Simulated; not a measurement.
**The 1T-PtTe2 monolayer under a gate**

Aim: charge, voltage and capacitance of the 1T-PtTe2 monolayer in a field-effect set-up.

Method: plane-wave DFT, PBE-D3(BJ), built-in PAW.

**1. Set-up**

The cell holds 3 atoms: 2 Te and 1 Pt. Cell: a = 4.020 Å, b = 4.020 Å, c = 35.848 Å, α = 90.0°, β = 90.0°, γ = 120.0°. Vacuum lies along c.

**2. Relaxing the slab**

The starting cell is a guess, so the in-plane lattice and the atoms are relaxed first, with the slab cut off from its images along the normal.

Contents of input.yaml:

```yaml
crystal:
  lattice:
    - [4.02, 0.0, 0.0]
    - [-2.01, 3.4814221232, 0.0]
    - [0.0, 0.0, 35.8483267746]
  atoms:
    - { symbol: Te, position: [0.6666666667, 0.3333333333, 0.4658515893] }
    - { symbol: Pt, position: [0.0, 0.0, 0.5] }
    - { symbol: Te, position: [0.3333333333, 0.6666666667, 0.5341484107] }
  periodic: [true, true, false]
kpoints:
  mp_grid: { grid: [12, 12, 1] }
hamiltonian:
  xc: pbe
  dispersion: d3bj
scf:
  occupations: { method: fermi_dirac, width: 0.05 }
  convergence: { dr2_threshold: 1.0e-09 }
relax:
  f_tol: 0.004
  max_steps: 90
  cell: {}
output:
  write_potential: true
  write_density: true
  volumetric_format: npy
```

The run is started by

```console
$ dft run input.yaml --threads 4 --pin off --max-ram 16384MiB --backend cpu --events-out ev --progress --plain --runs-dir out
```

Numbers of over 12 decimals in the logs are rounded to 6 here.

The program printed:

```text
Warning: relax.cell: scf.convergence.dr2_threshold = 1e-9 eV is looser than the 1.93597299264e-10 eV advised for a relaxation that steers and ends on the stress (1e-10 eV for each atom of the cell: 3, times the square of relax.cell.stress_2d_tol = 0.05 N/m over 12.4 Å (the atoms' height at the walk's start and 5 Å past either face), 4.017e-2 GPa, over a crystal's default 0.05). What an SCF threshold leaves in a stress goes as its square root, and in the free energy as the threshold itself, and one threshold admits the most on a small cell: [figures from the program's tests cut] Set scf.convergence.dr2_threshold to 1.93597299264e-10 eV or tighter. [rest of the remark cut]
Engine: dft, aarch64-unknown-linux-gnu
Pseudopotentials: kind: paw
Pseudopotential: Te, paw, valence charge 16, recommended cutoff 420 eV (normal), Te.paw
Pseudopotential: Pt, paw, valence charge 18, recommended cutoff 420 eV (normal), Pt.paw
Functional definition: PBE
  parameter kappa = 0.804
  parameter beta = 0.066725
  exchange = pbe_x(kappa = kappa, mu = beta*pi^2/3)
  correlation = pbe_c(beta = beta)
Crystal: 3 atoms, lattice volume = 501.709 Å³
Basis set: ecut = 420 eV, 9863 PW (Γ), exchange–correlation on 54×54×480 points (8 copies of the dense FFT grid, shifted against one another)
Bands: 30, of which v1, the nominal top of the filled ones, is band 25 counted from 1 (24 counted from 0)
Symmetry: 12 space group operations
Space group: P-3m1 (ITA 164), of the structure as read, at distance tolerance 7.9e-5 Å
k-points: 19 of 144
Non-local potential: Te, projectors of the file, l = 0: 2, l = 1: 2, l = 2: 2, l = 3: 2
Non-local potential: Pt, projectors of the file, l = 0: 3, l = 1: 2, l = 2: 2, l = 3: 1
PAW form: soft (Blöchl's): semilocal exchange-correlation on the pseudo side does not see the compensation charge
PAW one-centre angular grid: Te, 590 points (default); XC on 64 Gauss nodes
PAW one-centre angular grid: Pt, 590 points (default); XC on 64 Gauss nodes
Initial density: superposition of atomic densities (neutral atoms: chi_scale 0, normalization atom), corrected by the library's trained network
Initial wavefunctions: pseudopotential atomic-orbital guess
Functional: x = pbe(κ = 0.804, μ = 0.219515), c = pbe(β = 0.066725)
SCF iter   1: F=—  HF=-26484.738647 eV  |F-HF|=—  |Δ(HF+E_count)|=         —  Δρ=1.19e-3  dr2=8.89e-3  ethr=1.77e-3  ⟨swp⟩=16.4  Hψ=4285  notcnv=0
preconditioner: auto → Resta (q_TF=auto, 1.858 Å⁻¹)  ε∞=1.8  [insulator: Δε(μ)=0.679 eV  Ē_g=8.804 eV  σ=0.050 eV  W_gap=1.00  n_scr=50 (ndim 8)  ℏωp=7.8 eV  f_vac=0.814  D(μ)=0.01/eV (n_scr^D=0)  ε∞_Penn≈1.8  vacuum switching on, ρ_ref=5.6e-3 e/Å³]
SCF iter   2: F=—  HF=-26484.732857 eV  |F-HF|=—  |Δ(HF+E_count)|=   5.79e-3  Δρ=5.15e-4  dr2=2.09e-3  ethr=1.78e-5  ⟨swp⟩=4.2  Hψ=1766  notcnv=0  defer=2
SCF iter   3: F=—  HF=-26484.733039 eV  |F-HF|=—  |Δ(HF+E_count)|=   1.83e-4  Δρ=3.62e-4  dr2=7.10e-4  ethr=4.18e-6  ⟨swp⟩=3.2  Hψ=1105  notcnv=0  defer=2
SCF iter   4: F=—  HF=-26484.733147 eV  |F-HF|=—  |Δ(HF+E_count)|=   1.07e-4  Δρ=1.53e-4  dr2=8.14e-5  ethr=1.42e-6  ⟨swp⟩=2.9  Hψ=911  notcnv=0  defer=2
SCF iter   5: F=—  HF=-26484.733214 eV  |F-HF|=—  |Δ(HF+E_count)|=   6.75e-5  Δρ=4.86e-5  dr2=9.72e-6  ethr=1.63e-7  ⟨swp⟩=3.4  Hψ=1102  notcnv=0  defer=2
SCF iter   6: F=—  HF=-26484.733225 eV  |F-HF|=—  |Δ(HF+E_count)|=   1.06e-5  Δρ=8.74e-6  dr2=2.67e-7  ethr=1.94e-8  ⟨swp⟩=3.1  Hψ=1097  notcnv=0  defer=2
SCF iter   7: F=—  HF=-26484.733286 eV  |F-HF|=—  |Δ(HF+E_count)|=   6.13e-5  Δρ=2.06e-6  dr2=2.25e-8  ethr=5.35e-10  ⟨swp⟩=3.9  Hψ=1435  notcnv=0  defer=2
SCF iter   8: F=-26484.733286 eV  HF=-26484.733286 eV  |F-HF|=1.19e-9  |Δ(HF+E_count)|=   9.50e-9  Δρ=3.93e-7  dr2=5.08e-10  ethr=2.00e-12  ⟨swp⟩=12.0  Hψ=5120  notcnv=0
SCF 1 converged in 8 iterations: F = -26484.733286 eV  dr2 = 5.08e-10
  greatest PAW one-centre occupation: 1.000 electrons in one spin orbital (limit 2), on the Pt atom at site 1 (counted from 0), in its partial waves of l = 0
relax step   1: F+E_penalty+E_count = -26484.73328590 eV  Δ(F+E_penalty+E_count) = +0.000e0 eV  max|allowed force component| = 1.957e0 eV/Å  Δτ_max = 0.0000 Å  P = +4.099 N/m  Ω = 501.709 Å³  fix = [c, alpha, beta]  reactions: c +0.000 N/m  (8 SCF iters, accepted)
Crystal: 3 atoms, lattice volume = 505.324 Å³
Basis set: ecut = 420 eV, 9947 PW (Γ), exchange–correlation on 54×54×480 points (8 copies of the dense FFT grid, shifted against one another)
Initial density: handed on by an earlier stage of this run
Initial wavefunctions: those handed on with the density
iter 1 solved again at ethr=1.29e-4 eV; its pass at ethr=3.10e-3 eV (dr2=6.46e-2 eV) is discarded
SCF iter   1: F=—  HF=-26485.014644 eV  |F-HF|=—  |Δ(HF+E_count)|=         —  Δρ=4.27e-3  dr2=6.68e-2  ethr=1.29e-4  ⟨swp⟩=2.3  Hψ=4298  notcnv=0
preconditioner: auto → Resta (q_TF=auto, 1.855 Å⁻¹)  ε∞=1.9  [insulator: Δε(μ)=0.721 eV  Ē_g=8.158 eV  σ=0.050 eV  W_gap=1.00  n_scr=50 (ndim 8)  ℏωp=7.7 eV  f_vac=0.803  D(μ)=0.00/eV (n_scr^D=0)  ε∞_Penn≈1.9  vacuum switching on, ρ_ref=4.8e-3 e/Å³]
SCF iter   2: F=—  HF=-26485.006110 eV  |F-HF|=—  |Δ(HF+E_count)|=   8.53e-3  Δρ=2.47e-3  dr2=2.19e-2  ethr=1.29e-4  ⟨swp⟩=4.5  Hψ=1354  notcnv=0
SCF iter   3: F=—  HF=-26485.007320 eV  |F-HF|=—  |Δ(HF+E_count)|=   1.21e-3  Δρ=1.55e-3  dr2=1.79e-2  ethr=4.39e-5  ⟨swp⟩=2.6  Hψ=842  notcnv=0
SCF iter   4: F=—  HF=-26485.005126 eV  |F-HF|=—  |Δ(HF+E_count)|=   2.19e-3  Δρ=4.31e-4  dr2=7.56e-4  ethr=3.59e-5  ⟨swp⟩=2.9  Hψ=1001  notcnv=0
SCF iter   5: F=—  HF=-26485.005137 eV  |F-HF|=—  |Δ(HF+E_count)|=   1.06e-5  Δρ=9.13e-5  dr2=3.16e-5  ethr=1.51e-6  ⟨swp⟩=3.0  Hψ=954  notcnv=0
SCF iter   6: F=—  HF=-26485.005181 eV  |F-HF|=—  |Δ(HF+E_count)|=   4.40e-5  Δρ=2.17e-5  dr2=2.86e-6  ethr=6.32e-8  ⟨swp⟩=3.4  Hψ=1173  notcnv=0
SCF iter   7: F=—  HF=-26485.005237 eV  |F-HF|=—  |Δ(HF+E_count)|=   5.60e-5  Δρ=4.54e-6  dr2=1.16e-7  ethr=5.71e-9  ⟨swp⟩=2.9  Hψ=945  notcnv=0
SCF iter   8: F=—  HF=-26485.005237 eV  |F-HF|=—  |Δ(HF+E_count)|=   5.71e-8  Δρ=1.02e-6  dr2=7.56e-9  ethr=2.31e-10  ⟨swp⟩=3.4  Hψ=1246  notcnv=0
SCF iter   9: F=-26485.005237 eV  HF=-26485.005237 eV  |F-HF|=1.02e-9  |Δ(HF+E_count)|=   4.61e-9  Δρ=1.13e-7  dr2=6.33e-11  ethr=2.00e-12  ⟨swp⟩=12.2  Hψ=4324  notcnv=0
SCF 2 converged in 9 iterations: F = -26485.005237 eV  dr2 = 6.33e-11
relax step   2: F+E_penalty+E_count = -26485.00523708 eV  Δ(F+E_penalty+E_count) = -2.720e-1 eV  max|allowed force component| = 4.614e-1 eV/Å  Δτ_max = 0.1979 Å  P = -2.300 N/m  Ω = 505.324 Å³  energy of the carried Pulay correction = -1.446e-4 eV  fix = [c, alpha, beta]  reactions: c -0.000 N/m  (9 SCF iters, accepted)
Crystal: 3 atoms, lattice volume = 502.929 Å³
Basis set: ecut = 420 eV, 9899 PW (Γ), exchange–correlation on 54×54×480 points (8 copies of the dense FFT grid, shifted against one another)
iter 1 solved again at ethr=9.85e-6 eV; its pass at ethr=3.10e-3 eV (dr2=4.93e-3 eV) is discarded
SCF iter   1: F=—  HF=-26485.031252 eV  |F-HF|=—  |Δ(HF+E_count)|=         —  Δρ=1.06e-3  dr2=4.28e-3  ethr=9.85e-6  ⟨swp⟩=3.7  Hψ=3745  notcnv=0
preconditioner: auto → Resta (q_TF=auto, 1.857 Å⁻¹)  ε∞=1.9  [insulator: Δε(μ)=0.840 eV  Ē_g=8.274 eV  σ=0.050 eV  W_gap=1.00  n_scr=50 (ndim 8)  ℏωp=7.8 eV  f_vac=0.807  D(μ)=0.00/eV (n_scr^D=0)  ε∞_Penn≈1.9  vacuum switching on, ρ_ref=5.0e-3 e/Å³]
SCF iter   2: F=—  HF=-26485.030692 eV  |F-HF|=—  |Δ(HF+E_count)|=   5.59e-4  Δρ=6.32e-4  dr2=1.59e-3  ethr=8.56e-6  ⟨swp⟩=3.6  Hψ=1122  notcnv=0
SCF iter   3: F=—  HF=-26485.030731 eV  |F-HF|=—  |Δ(HF+E_count)|=   3.84e-5  Δρ=4.20e-4  dr2=1.35e-3  ethr=3.18e-6  ⟨swp⟩=2.9  Hψ=980  notcnv=0
SCF iter   4: F=—  HF=-26485.030547 eV  |F-HF|=—  |Δ(HF+E_count)|=   1.84e-4  Δρ=9.22e-5  dr2=3.52e-5  ethr=2.69e-6  ⟨swp⟩=2.5  Hψ=836  notcnv=0
SCF iter   5: F=—  HF=-26485.030526 eV  |F-HF|=—  |Δ(HF+E_count)|=   2.05e-5  Δρ=2.44e-5  dr2=2.70e-6  ethr=7.04e-8  ⟨swp⟩=3.6  Hψ=1014  notcnv=0
SCF iter   6: F=—  HF=-26485.030595 eV  |F-HF|=—  |Δ(HF+E_count)|=   6.84e-5  Δρ=6.17e-6  dr2=2.91e-7  ethr=5.41e-9  ⟨swp⟩=3.5  Hψ=1233  notcnv=0
SCF iter   7: F=—  HF=-26485.030595 eV  |F-HF|=—  |Δ(HF+E_count)|=   5.74e-8  Δρ=1.04e-6  dr2=4.85e-9  ethr=5.83e-10  ⟨swp⟩=2.6  Hψ=879  notcnv=0
SCF iter   8: F=-26485.030595 eV  HF=-26485.030595 eV  |F-HF|=7.60e-10  |Δ(HF+E_count)|=   1.09e-8  Δρ=3.34e-7  dr2=9.08e-10  ethr=2.00e-12  ⟨swp⟩=12.7  Hψ=4493  notcnv=0
SCF 3 converged in 8 iterations: F = -26485.030595 eV  dr2 = 9.08e-10
relax step   3: F+E_penalty+E_count = -26485.03059487 eV  Δ(F+E_penalty+E_count) = -2.536e-2 eV  max|allowed force component| = 9.457e-2 eV/Å  Δτ_max = 0.0494 Å  P = -0.834 N/m  Ω = 502.929 Å³  energy of the carried Pulay correction = -4.893e-5 eV  fix = [c, alpha, beta]  reactions: c -0.000 N/m  (8 SCF iters, accepted)
[...]
relax step   4: F+E_penalty+E_count = -26485.04150011 eV  Δ(F+E_penalty+E_count) = -1.091e-2 eV  max|allowed force component| = 1.865e-2 eV/Å  Δτ_max = 0.0226 Å  P = -0.400 N/m  Ω = 495.456 Å³  energy of the carried Pulay correction = +2.525e-4 eV  fix = [c, alpha, beta]  reactions: c -0.000 N/m  (8 SCF iters, accepted)
[...]
relax step   5: F+E_penalty+E_count = -26485.04377892 eV  Δ(F+E_penalty+E_count) = -2.279e-3 eV  max|allowed force component| = 3.000e-3 eV/Å  Δτ_max = 0.0128 Å  P = +0.017 N/m  Ω = 490.131 Å³  energy of the carried Pulay correction = +4.701e-4 eV  fix = [c, alpha, beta]  reactions: c +0.000 N/m  (8 SCF iters, accepted)
Initial wavefunctions: pseudopotential atomic-orbital guess (no wavefunctions were taken with the density)
iter 1 solved again at ethr=1.76e-6 eV; its pass at ethr=3.10e-3 eV (dr2=8.82e-4 eV) is discarded
SCF iter   1: F=—  HF=-26485.043246 eV  |F-HF|=—  |Δ(HF+E_count)|=         —  Δρ=1.67e-5  dr2=2.29e-7  ethr=1.76e-6  ⟨swp⟩=6.1  Hψ=6264  notcnv=0
eigensolver tolerance schedule: the retry pair's looser diagonalisation over-reported the residual by 3844.30 of it (diagonalisation noise at an unbounded share of the residual, at the tolerance the schedule requests for it); recorded, not acted on — ethr = c·dr2/N_el stays at c = 1.0e-1
preconditioner: auto → Resta (q_TF=auto, 1.865 Å⁻¹)  ε∞=1.9  [insulator: Δε(μ)=0.664 eV  Ē_g=8.319 eV  σ=0.050 eV  W_gap=1.00  n_scr=50 (ndim 8)  ℏωp=7.9 eV  f_vac=0.804  D(μ)=0.00/eV (n_scr^D=0)  ε∞_Penn≈1.9  vacuum switching on, ρ_ref=5.0e-3 e/Å³]
SCF iter   2: F=—  HF=-26485.043322 eV  |F-HF|=—  |Δ(HF+E_count)|=   7.58e-5  Δρ=8.53e-6  dr2=1.43e-7  ethr=4.59e-10  ⟨swp⟩=4.8  Hψ=1814  notcnv=0
SCF iter   3: F=—  HF=-26485.043322 eV  |F-HF|=—  |Δ(HF+E_count)|=   6.08e-8  Δρ=5.69e-6  dr2=2.19e-7  ethr=2.86e-10  ⟨swp⟩=2.7  Hψ=1127  notcnv=0
SCF iter   4: F=—  HF=-26485.043322 eV  |F-HF|=—  |Δ(HF+E_count)|=   2.44e-8  Δρ=1.22e-6  dr2=2.48e-9  ethr=2.86e-10  ⟨swp⟩=2.7  Hψ=836  notcnv=0
SCF iter   5: F=-26485.043322 eV  HF=-26485.043322 eV  |F-HF|=3.06e-10  |Δ(HF+E_count)|=  9.31e-10  Δρ=2.09e-7  dr2=2.10e-10  ethr=2.00e-12  ⟨swp⟩=19.3  Hψ=5145  notcnv=0
SCF 6 converged in 5 iterations: F = -26485.043322 eV  dr2 = 2.10e-10
relax step   6: F+E_penalty+E_count = -26485.04332197 eV  Δ(F+E_penalty+E_count) = +4.570e-4 eV  max|allowed force component| = 3.048e-3 eV/Å  Δτ_max = 0.0000 Å  P = +0.017 N/m  Ω = 490.131 Å³  fix = [c, alpha, beta]  reactions: c +0.000 N/m  stress off target by 1.70e-2 N/m on what of the cell is left free  SCF on the basis re-selected at this cell (its energy is not comparable with the rows above)  (5 SCF iters)
basis re-selected at this cell: Δ(F+E_penalty+E_count) = +4.570e-4 eV, ΔP = -0.000 N/m vs the last step (what re-selecting the basis moved, of the pressure what is left beyond the Pulay correction that the steps carried, after the strain that the cell walked since its last selection, with what the two solves' SCF thresholds leave and, on support functions, any second-order correction that the steps lacked; it is no m [...]
SCF converged after 5 iterations
Free energy (F): -26485.043322 eV
Harris-Foulkes:  -26485.043322 eV  (|F-HF|=3.06e-10)
Internal energy: -26485.043235 eV  (E = F + TS)
E sigma→0 (E₀):  -26485.043279 eV
Entropy (-TS):   -0.000087 eV (-0.029 meV/atom)
Fermi energy:    -4.355871 eV
--- Per-component energies (eV) ---
  E_band       = -1594.111299
  E_kinetic    = 999.512064
  E_local      = -129292.608854  (includes V_loc(G=0)·N_el)
  E_nonlocal   = -421.731904
  E_hartree    = 64340.859921
  E_xc         = -510.630412
  E_vxc        = -511.419076  (∫ρ·V_xc dr)
  E_paw        = -18779.246840  (= ΣΔE_a)
  E_vpaw       = -1049.585152  (= ΣTr[D̂ρ^β])
  E_aug_tail   = -0.000156  (compensation charges beyond the density's cutoff)
  E_ewald      = 57179.839542
  E_disp       = -1.036596  (pairwise vdW)
  E_smearing   = -0.000087  (= −TS)
  E_closure    = -0.000000  (closes the sum)
  Σ components = -26485.043322   (vs F -26485.043322, Δ=0.00e0)
--- Forces (eV/Å), atoms counted from 1 ---
  atom   1  Te     0.00000000     0.00000000    -0.00304830
  atom   2  Pt     0.00000000     0.00000000     0.00000000
  atom   3  Te     0.00000000    -0.00000000     0.00304830
  max |Σ_I F_I| component: 5.78e-19 eV/Å
--- 2D stress c σ (N/m, compression-positive) ---
        0.016959      -0.000000       0.000000
        0.000000       0.016959       0.000000
        0.000000       0.000000       0.000000
  P = ½ c Tr σ = 0.0170 N/m
--- Band table (eV; the first three rows and the last of 19) ---
  k-point 0: bands = [... 21 lower, -6.7119, -5.4643, -4.6677, -4.6677, -2.3189, -2.3189, -0.9225, -0.6310, ... 1 higher]
  k-point 1: bands = [... 21 lower, -6.8418, -5.3464, -4.9376, -4.7300, -2.8685, -2.4392, -0.7213, -0.4291, ... 1 higher]
  k-point 2: bands = [... 21 lower, -7.1883, -5.4577, -5.0863, -4.9629, -3.7202, -2.6338, -0.3220, -0.1455, ... 1 higher]
  k-point 18: bands = [... 21 lower, -7.8485, -7.3054, -6.3943, -6.3943, -3.6767, -3.6767, -0.3636, 1.8187, ... 1 higher]
  the weakly bound empty levels are not read free of the cell's end (no_gap_told)
--- Relaxed structure (5 steps of the walk, 5 accepted, 1 SCFs on fresh bases) ---
  F+E_penalty+E_count = -26485.04332197 eV   max|allowed force component| = 3.048e-3 eV/Å   (the final SCF, on the basis selected at the relaxed cell)
  cell:  # Å, volume = 490.1308 Å³
    - [3.973345, 0, 0]
    - [-1.986672, 3.441018, 0]
    - [0, 0, 35.8483267746]
  atoms:
    - { symbol: Te, position: [0.666667, 0.333333, 0.460722] }
    - { symbol: Pt, position: [0, 0, 0.5] }
    - { symbol: Te, position: [0.333333, 0.666667, 0.539278] }
```

It took 27 s on 4 threads of Arm Neoverse V1, shared host; peak memory 0.91 GiB; 1.7 min of CPU time.

The steps of the relaxation:

```csv
step,energy less that of the first step (eV),largest force component (eV/Å),volume (Å³)
1,0.0000,1.9573,501.71
2,-0.2720,0.4614,505.32
3,-0.2973,0.0946,502.93
4,-0.3082,0.0187,495.46
5,-0.3105,0.0030,490.13
6*,-0.3100,0.0030,490.13
```

Relaxation steps marked * repeat the geometry before them on a plane-wave basis chosen anew for their cell, so energy and pressure can jump there.

Forces are held to the 12 operations that the run works with; a distortion that breaks them can't arise in this run.

```csv
cell as run,before,after,change
a (Å),4.020,3.973,-1.2 %
b (Å),4.020,3.973,-1.2 %
```

The atoms that moved most (Å, along periodic axes as changes of fractional coordinates times the final cell, across vacuum about the mean position):

```csv
atom,dx,dy,dz,length
Te1,0.000,0.000,-0.184,0.184
Te3,0.000,0.000,0.184,0.184
```

Final coordinates:

```xyz
3
Lattice="3.9733 0.0000 0.0000 -1.9867 3.4410 0.0000 0.0000 0.0000 35.8483" Properties=species:S:1:pos:R:3
Te    1.9867    1.1470   16.5161
Pt    0.0000    0.0000   17.9242
Te    0.0000    2.2940   19.3322
```

The lattice constant a goes from 4.020 to 3.973 Å.

(Part 1 of 3 ends here.)

[Logs are printed without paths, hosts, clocks, repeated set-up lines and the standing remarks that a program may print on its own settings, such as how far it seeks lower states.]

[Hosts, paths, dates, database ids (printed as entryN), source tags and the programs' standing remarks are cut or masked in the printed files.]

[Maps of the electrostatic potential energy from the program leave out the sawtooth potential of an applied field or a dipole correction, so their vacuum need not be flat; planar profiles and work functions include it.]
